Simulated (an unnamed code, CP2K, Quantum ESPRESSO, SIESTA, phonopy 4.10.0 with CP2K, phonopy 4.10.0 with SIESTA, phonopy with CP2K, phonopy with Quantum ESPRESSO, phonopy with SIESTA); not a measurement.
# SiTe2 (P-6m2): modes at Γ in several programs, part 2 of 2

Is this structure of SiTe2 (P-6m2) stable at the zone centre, and do the programs agree?

Quantum ESPRESSO 7.5; DFT LDA, plane waves, GBRV ultrasoft pseudopotentials (first level; the others are named where they enter).

So far, highest optical zone-centre mode (no LO-TO term) (cm⁻¹): step 5 (from forces to phonons, Quantum ESPRESSO LDA (own cell)) 190.

### Step 8. From forces to phonons, CP2K LDA DZVP-MOLOPT-SR-GTH

Level of this step: DFT LDA, Gaussian and plane waves, DZVP-MOLOPT-SR-GTH basis, GTH pseudopotentials (phonopy 4.10.0 with CP2K).

Input file phonons.py:

```python
import numpy as np
import phonopy

ph = phonopy.load('phonopy_disp.yaml', produce_fc=False, is_nac=False)
f = np.load('forces.npy')
ph.forces = f - f.mean(axis=1, keepdims=True)
ph.produce_force_constants()
ph.symmetrize_force_constants()
ph.run_qpoints([[0, 0, 0]])
print('THz', np.round(ph.qpoints.frequencies[0], 3))
ph.set_irreps([0, 0, 0], degeneracy_tolerance=0.05)
ph.show_irreps()
```

Launch:

```bash
> python phonons.py
```

The program printed:

```text
THz [0.    0.    0.    1.781 1.781 3.537 4.881 4.881 5.25 ]

-------------------------------
  Irreducible representations
-------------------------------
q-point: [0. 0. 0.]
Point group: -6m2
Point group at q-point: -6m2

Original rotation matrices:

     1         2         3         4         5         6
 --------  --------  --------  --------  --------  --------
  1  0  0  -1  1  0   0 -1  0   1  0  0  -1  1  0   0 -1  0
  0  1  0  -1  0  0   1 -1  0   0  1  0  -1  0  0   1 -1  0
  0  0  1   0  0 -1   0  0  1   0  0 -1   0  0  1   0  0 -1

     7         8         9        10        11        12
 --------  --------  --------  --------  --------  --------
  0 -1  0   1  0  0  -1  1  0   0 -1  0   1  0  0  -1  1  0
 -1  0  0   1 -1  0   0  1  0  -1  0  0   1 -1  0   0  1  0
  0  0 -1   0  0  1   0  0 -1   0  0  1   0  0 -1   0  0  1

Transformation matrix:

 1.000 -0.000  0.000
 0.000  1.000  0.000
 0.000  0.000  1.000

Rotation matrices after transformation matrix:

     E        S3        C3        sgh       C3        S3
 --------  --------  --------  --------  --------  --------
  1  0  0  -1  1  0   0 -1  0   1  0  0  -1  1  0   0 -1  0
  0  1  0  -1  0  0   1 -1  0   0  1  0  -1  0  0   1 -1  0
  0  0  1   0  0 -1   0  0  1   0  0 -1   0  0  1   0  0 -1

    C'2       sgv       C'2       sgv       C'2       sgv
 --------  --------  --------  --------  --------  --------
  0 -1  0   1  0  0  -1  1  0   0 -1  0   1  0  0  -1  1  0
 -1  0  0   1 -1  0   0  1  0  -1  0  0   1 -1  0   0  1  0
  0  0 -1   0  0  1   0  0 -1   0  0  1   0  0 -1   0  0  1

Character table:

  1 (  -0.000): Not found. Try adjusting tolerance value in IRREPS.
    ( 3,   0.0) ( 2, 180.0) ( 0,   0.0) ( 1,   0.0) ( 0,   0.0) ( 2, 180.0)
    ( 1, 180.0) ( 1,   0.0) ( 1, 180.0) ( 1,   0.0) ( 1, 180.0) ( 1,   0.0)

  4 (   1.781): E''
    ( 2,   0.0) ( 1,   0.0) ( 1, 180.0) ( 2, 180.0) ( 1, 180.0) ( 1,   0.0)
    ( 0,   0.0) ( 0,   0.0) ( 0,   0.0) ( 0,   0.0) ( 0,   0.0) ( 0,   0.0)

  6 (   3.537): A1'
    ( 1,   0.0) ( 1,   0.0) ( 1,   0.0) ( 1,   0.0) ( 1,   0.0) ( 1,   0.0)
    ( 1,   0.0) ( 1,   0.0) ( 1,   0.0) ( 1,   0.0) ( 1,   0.0) ( 1,   0.0)

  7 (   4.881): E'
    ( 2,   0.0) ( 1, 180.0) ( 1, 180.0) ( 2,   0.0) ( 1, 180.0) ( 1, 180.0)
    ( 0,   0.0) ( 0,   0.0) ( 0,   0.0) ( 0,   0.0) ( 0,   0.0) ( 0,   0.0)

  9 (   5.250): A2''
    ( 1,   0.0) ( 1, 180.0) ( 1,   0.0) ( 1, 180.0) ( 1,   0.0) ( 1, 180.0)
    ( 1, 180.0) ( 1,   0.0) ( 1, 180.0) ( 1,   0.0) ( 1, 180.0) ( 1,   0.0)
```

Worked out from the results:

```
highest optical zone-centre mode (no LO-TO term) : 175.1 cm⁻¹
lowest optical zone-centre mode                  : 59.42 cm⁻¹
```

No LO-TO term; unit eigenvectors of the mass-weighted matrix. The modes at Γ (shares of kinetic energy by element, %):

```tsv
mode	frequency (cm⁻¹)	Si %	Te %
1	0.0	10	90
2	0.0	10	90
3	0.0	10	90
4	59.4	0	100
5	59.4	0	100
6	118.0	0	100
7	162.8	90	10
8	162.8	90	10
9	175.1	90	10
```

The highest optical mode goes from 190 cm⁻¹ in the first level to 175 cm⁻¹ in the same cell.

### Step 9. Side by side: Quantum ESPRESSO LDA GBRV ultrasoft 40 (own cell) and CP2K LDA DZVP-MOLOPT-SR-GTH 800

Modes are matched by rank at each shared wavevector, so modes of unlike symmetry can be paired where their order differs.

Worked out from the results:

```
root-mean-square difference : 6.28 cm⁻¹
largest difference          : 14.56 cm⁻¹
```

Mode numbers are those of the first run; the acoustic modes at Γ are left out. Frequencies side by side, by row:

```tsv
q (reciprocal lattice)	mode	Quantum ESPRESSO LDA GBRV ultrasoft 40 (own cell) (cm⁻¹)	CP2K LDA DZVP-MOLOPT-SR-GTH 800 (cm⁻¹)
0 0 0	4	59.96	59.42
0 0 0	5	59.96	59.42
0 0 0	6	120.2	118
0 0 0	7	165.9	162.8
0 0 0	8	165.9	162.8
0 0 0	9	189.7	175.1
```

The largest difference on the solved modes is 14.6 cm⁻¹, 7.7 % of the first level's highest frequency, between 190 and 175 cm⁻¹ as paired by rank.

### Step 10. Atoms to rest in the given cell, SIESTA LDA TZP

The cell is kept, and the atoms are brought to rest at this level, so that the force constants belong to its own geometry. Strictly confined atomic orbitals (TZP) keep the basis small; forces then carry an error of the basis and a ripple from the real-space grid.

This step: DFT LDA, numerical atomic orbitals (TZP), PseudoDojo norm-conserving pseudopotentials converted to PSML (SIESTA 5.4.2).

Input file relax.py:

```python
import os
import numpy as np
from ase.io import read, write
from ase.units import Rydberg
from ase.calculators.siesta import Siesta
from ase.calculators.siesta.parameters import Species
from ase.constraints import FixSymmetry
from ase.optimize import BFGS

def calculator(label):
    return Siesta(label='siesta', directory=label, command='mpirun -n 2 siesta < PREFIX.fdf > PREFIX.out', xc='PW92', basis_set='TZP',
                  energy_shift=0.01 * Rydberg, mesh_cutoff=800 * Rydberg, spin='non-polarized', pseudo_path=os.path.abspath('pseudo'), symlink_pseudos=True,
                  species=[Species(symbol=e, basis_set='TZP', pseudopotential=e + '.psml') for e in ['Si', 'Te']],
                  fdf_arguments={'kgrid.MonkhorstPack': ['15 0 0 0.0', '0 15 0 0.0', '0 0 1 0.0'], 'SCF.DM.Tolerance': 1e-6, 'MaxSCFIterations': 200, 'SCF.MustConverge': True,
                                 'ElectronicTemperature': '0.1 eV', 'SCF.Mixer.Weight': 0.2, 'SCF.Mixer.History': 8, 'Diag.ParallelOverK': True,
                                 'Grid.CellSampling': ['0.5 0.5 0.0', '0.5 0.0 0.5', '0.0 0.5 0.5']})

atoms = read('POSCAR')
atoms.set_constraint(FixSymmetry(atoms, symprec=1e-3))
atoms.calc = calculator('relax')
opt = BFGS(atoms, trajectory='relax.traj')
if not opt.run(fmax=0.002, steps=80):
    raise RuntimeError('relaxation not converged')
print('cell', atoms.cell.cellpar().round(4), 'volume per atom', round(atoms.get_volume() / len(atoms), 4))
```

Input file POSCAR:

```
Si Te
 1.0000000000000000
     3.4981813656787133    0.0000000000000000    0.0000000000000000
    -1.7490906828393566    3.0295139297231066    0.0000000000000000
     0.0000000000000000    0.0000000000000000   20.0000000000000000
 Si  Te 
   1   2
Direct
  0.3333333333333334  0.6666666666666666  0.5000000000000000
  0.6666666666666666  0.3333333333333334  0.5945157000000000
  0.6666666666666666  0.3333333333333334  0.4054843000000000
```

Launch:

```bash
> python relax.py
```

The program printed:

```text
[clock times left out]
Step          Energy          fmax
BFGS:    0    -5807.075666        0.278371
BFGS:    1    -5807.077767        0.249833
BFGS:    2    -5807.086509        0.000621
cell [  3.4982   3.4982  20.      90.      90.     120.    ] volume per atom 70.6519
```

The steps of the relaxation:

```tsv
step	energy less that of the first step (eV)	largest force (eV/Å)
1	0.0000	0.2784
2	-0.0021	0.2498
3	-0.0108	0.0006
```

The atoms that moved most (Å):

```tsv
atom	dx	dy	dz	length
Te3	0.000	0.000	-0.039	0.039
Te2	0.000	0.000	0.039	0.039
```

The relaxed structure:

```xyz
3
Lattice="3.4982 0.0000 0.0000 -1.7491 3.0295 0.0000 0.0000 0.0000 20.0000" Properties=species:S:1:pos:R:3
Si    0.0000    2.0197   10.0000
Te    1.7491    1.0098   11.9291
Te    1.7491    1.0098    8.0709
```

The free energy falls by 3.6 meV an atom, and the optimiser's largest gradient ends at 6.2e-4 eV/Å.

### Step 11. Displaced cells, SIESTA LDA TZP

In this tall cell the chosen directions point almost along c, so the in-plane shifts are only some thousandths of an Å and the in-plane and shear modes carry more noise.

Input file forces.py:

```python
import os
import numpy as np
from ase.io import read, write
from ase.units import Rydberg
from ase.calculators.siesta import Siesta
from ase.calculators.siesta.parameters import Species
from glob import glob

def calculator(label):
    return Siesta(label='siesta', directory=label, command='mpirun -n 2 siesta < PREFIX.fdf > PREFIX.out', xc='PW92', basis_set='TZP',
                  energy_shift=0.01 * Rydberg, mesh_cutoff=800 * Rydberg, spin='non-polarized', pseudo_path=os.path.abspath('pseudo'), symlink_pseudos=True,
                  species=[Species(symbol=e, basis_set='TZP', pseudopotential=e + '.psml') for e in ['Si', 'Te']],
                  fdf_arguments={'kgrid.MonkhorstPack': ['15 0 0 0.0', '0 15 0 0.0', '0 0 1 0.0'], 'SCF.DM.Tolerance': 1e-6, 'MaxSCFIterations': 200, 'SCF.MustConverge': True,
                                 'ElectronicTemperature': '0.1 eV', 'SCF.Mixer.Weight': 0.2, 'SCF.Mixer.History': 8, 'Diag.ParallelOverK': True,
                                 'Grid.CellSampling': ['0.5 0.5 0.0', '0.5 0.0 0.5', '0.0 0.5 0.5']})

forces = []
for name in sorted(glob('POSCAR-*')):
    atoms = read(name, format='vasp')
    atoms.calc = calculator(name.replace('POSCAR', 'disp'))
    forces.append(atoms.get_forces())
    print(name, 'energy', round(atoms.get_potential_energy(), 6), 'eV  largest force', round(float(abs(forces[-1]).max()), 5), 'eV/A', flush=True)
np.save('forces.npy', np.array(forces))
```

Input file POSCAR:

```
Si Te
 1.0000000000000000
     3.4981813656787133    0.0000000000000000    0.0000000000000000
    -1.7490906828393566    3.0295139297231066    0.0000000000000000
     0.0000000000000000    0.0000000000000000   20.0000000000000000
 Si  Te 
   1   2
Direct
  0.3333333333333332  0.6666666666666666  0.5000000000000000
  0.6666666666666666  0.3333333333333333  0.5964552000000000
  0.6666666666666666  0.3333333333333333  0.4035448000000000
```

Input file displace.py:

```python
import phonopy
from phonopy.interface.calculator import read_crystal_structure, write_supercells_with_displacements

cell, info = read_crystal_structure('POSCAR', interface_mode='vasp')
ph = phonopy.Phonopy(cell, supercell_matrix=[1, 1, 1], primitive_matrix='P')
ph.generate_displacements(distance=0.02)
write_supercells_with_displacements('vasp', ph.supercell, ph.supercells_with_displacements)
ph.save('phonopy_disp.yaml')
print(len(ph.supercells_with_displacements), 'displaced supercells of', len(ph.supercell), 'atoms')
```

Launch:

```bash
> python displace.py
> python forces.py
```

The program printed:

```text
POSCAR-001 energy -5807.037101 eV  largest force 0.0735 eV/A
POSCAR-002 energy -5807.037924 eV  largest force 0.08753 eV/A
POSCAR-003 energy -5807.035913 eV  largest force 0.09144 eV/A
```

Worked out from the results:

* net force left over, by displaced cell: 1.40e-4, 3.30e-4, 3.70e-4 eV/Å

The largest force components lie between 0.073 and 0.091 eV/Å.

### Step 12. Force constants by phonopy, SIESTA LDA TZP

phonons.py is that of step 8.

Launch:

```bash
> python phonons.py
```

The program printed:

```text
THz [-0.     0.     0.     1.976  1.976  3.719  5.145  5.145  6.   ]

-------------------------------
  Irreducible representations
-------------------------------
q-point: [0. 0. 0.]
Point group: -6m2
Point group at q-point: -6m2

Original rotation matrices:

     1         2         3         4         5         6
 --------  --------  --------  --------  --------  --------
  1  0  0  -1  1  0   0 -1  0   1  0  0  -1  1  0   0 -1  0
  0  1  0  -1  0  0   1 -1  0   0  1  0  -1  0  0   1 -1  0
  0  0  1   0  0 -1   0  0  1   0  0 -1   0  0  1   0  0 -1

     7         8         9        10        11        12
 --------  --------  --------  --------  --------  --------
[...]
Transformation matrix:

 1.000 -0.000  0.000
 0.000  1.000  0.000
 0.000  0.000  1.000

Rotation matrices after transformation matrix:

     E        S3        C3        sgh       C3        S3
 --------  --------  --------  --------  --------  --------
[...]
C'2       sgv       C'2       sgv       C'2       sgv
 --------  --------  --------  --------  --------  --------
[...]
-1  0  0   1 -1  0   0  1  0  -1  0  0   1 -1  0   0  1  0
  0  0 -1   0  0  1   0  0 -1   0  0  1   0  0 -1   0  0  1

Character table:

  1 (  -0.000): Not found. Try adjusting tolerance value in IRREPS.
    ( 3,   0.0) ( 2, 180.0) ( 0,   0.0) ( 1,   0.0) ( 0,   0.0) ( 2, 180.0)
    ( 1, 180.0) ( 1,   0.0) ( 1, 180.0) ( 1,   0.0) ( 1, 180.0) ( 1,   0.0)

  4 (   1.976): E''
    ( 2,   0.0) ( 1,   0.0) ( 1, 180.0) ( 2, 180.0) ( 1, 180.0) ( 1,   0.0)
[...]
6 (   3.719): A1'
[...]
7 (   5.145): E'
[...]
9 (   6.000): A2''
    ( 1,   0.0) ( 1, 180.0) ( 1,   0.0) ( 1, 180.0) ( 1,   0.0) ( 1, 180.0)
    ( 1, 180.0) ( 1,   0.0) ( 1, 180.0) ( 1,   0.0) ( 1, 180.0) ( 1,   0.0)
```

Worked out from the results:

```yaml
highest_optical_zone_centre_mode_no_lo_to_term: 200.1 cm⁻¹
lowest_optical_zone_centre_mode: 65.9 cm⁻¹
```

No LO-TO term; unit eigenvectors of the mass-weighted matrix. The modes at Γ (shares of kinetic energy by element, %):

```tsv
mode	frequency (cm⁻¹)	Si %	Te %
1	0.0	10	90
2	0.0	10	90
3	0.0	10	90
4	65.9	0	100
5	65.9	0	100
6	124.1	0	100
7	171.6	90	10
8	171.6	90	10
9	200.1	90	10
```

The highest optical mode goes from 190 cm⁻¹ in the first level to 200 cm⁻¹ in the same cell.

### Step 13. Side by side: Quantum ESPRESSO LDA GBRV ultrasoft 40 (own cell) and SIESTA LDA TZP

Modes are paired by rank here, not by symmetry.

Numbers from this step:

```
root-mean-square difference : 6.58 cm⁻¹
largest difference          : 10.45 cm⁻¹
```

Mode numbers are those of the first run; the acoustic modes at Γ are left out. Frequencies side by side, by row:

```tsv
q (reciprocal lattice)	mode	Quantum ESPRESSO LDA GBRV ultrasoft 40 (own cell) (cm⁻¹)	SIESTA LDA TZP (cm⁻¹)
0 0 0	4	59.96	65.9
0 0 0	5	59.96	65.9
0 0 0	6	120.2	124.1
0 0 0	7	165.9	171.6
0 0 0	8	165.9	171.6
0 0 0	9	189.7	200.1
```

The largest difference on the solved modes is 10.4 cm⁻¹, 5.5 % of the first level's highest frequency, between 190 and 200 cm⁻¹ as paired by rank.

### Step 14. The ladder

Results are set side by side.

Optical modes at the zone centre, no LO-TO term. Levels:

```tsv
level	volume (Å³/atom)	highest (cm⁻¹)	median (cm⁻¹)	lowest optical (cm⁻¹)	imaginary modes
Quantum ESPRESSO LDA GBRV ultrasoft 40 (own cell)	70.65	189.7	143.1	60	0
CP2K LDA DZVP-MOLOPT-SR-GTH 800	70.65	175.1	140.4	59.4	0
SIESTA LDA TZP	70.65	200.1	147.8	65.9	0
```

The highest mode spans 175.1 to 200.1 cm⁻¹ over the rows.

### Step 15. Outcome

```json
{"space group after relaxation": "P-6m2", "highest and lowest optical mode, Quantum ESPRESSO LDA GBRV ultrasoft 40 (own cell)": "190 and 60 cm⁻¹", "highest and lowest optical mode, CP2K LDA DZVP-MOLOPT-SR-GTH 800": "175 and 59 cm⁻¹", "highest and lowest optical mode, SIESTA LDA TZP": "200 and 66 cm⁻¹", "highest optical zone-centre mode (no LO-TO term) (first level)": "189.7 cm⁻¹"}
```

What this shows: With Quantum ESPRESSO LDA the optical modes of SiTe2 at the zone centre run from 60 to 190 cm⁻¹, so it is stable at Γ. In the first level's cell, CP2K LDA DZVP-MOLOPT-SR-GTH 800 misses Quantum ESPRESSO LDA GBRV ultrasoft 40 by 3.3 %, and SIESTA LDA TZP, the farthest, misses it by 3.5 % of its highest frequency (root mean square). CP2K LDA DZVP-MOLOPT-SR-GTH 800 and SIESTA LDA TZP stand 6.5 % apart by the same measure. Where modes are paired by rank, a crossing of modes can hide larger changes than these shares show. No row of the table has an imaginary mode at the zone centre; other wavevectors were not solved. These are harmonic frequencies at zero temperature: anharmonic shifts and linewidths and thermal expansion are left out. Spin-orbit coupling is left out, which can matter for the heavy elements here. The sheet is repeated along c with vacuum between and no cut of the Coulomb interaction. The functional closes or nearly closes the gap here, so the crystal was run with smearing as for a metal, whatever it is in nature. The unnamed code's run uses PAW files made for PBE under another functional. The sheet was typed on a prototype. The electrons are smeared by 0.0999611 and 0.1 eV in the forces, which acts like an electron temperature; in a metal or semimetal, modes can move by several per cent with it and with the k mesh.

[Host names and launcher messages were left out of these logs when they were recorded.]

[Logs are printed without paths, hosts, clocks, repeated set-up lines and the standing remarks that a program may print on its own settings, such as how far it seeks lower states.]

[Hosts, paths, dates, database ids (printed as entryN), source tags and the programs' standing remarks are cut or masked in the printed files.]
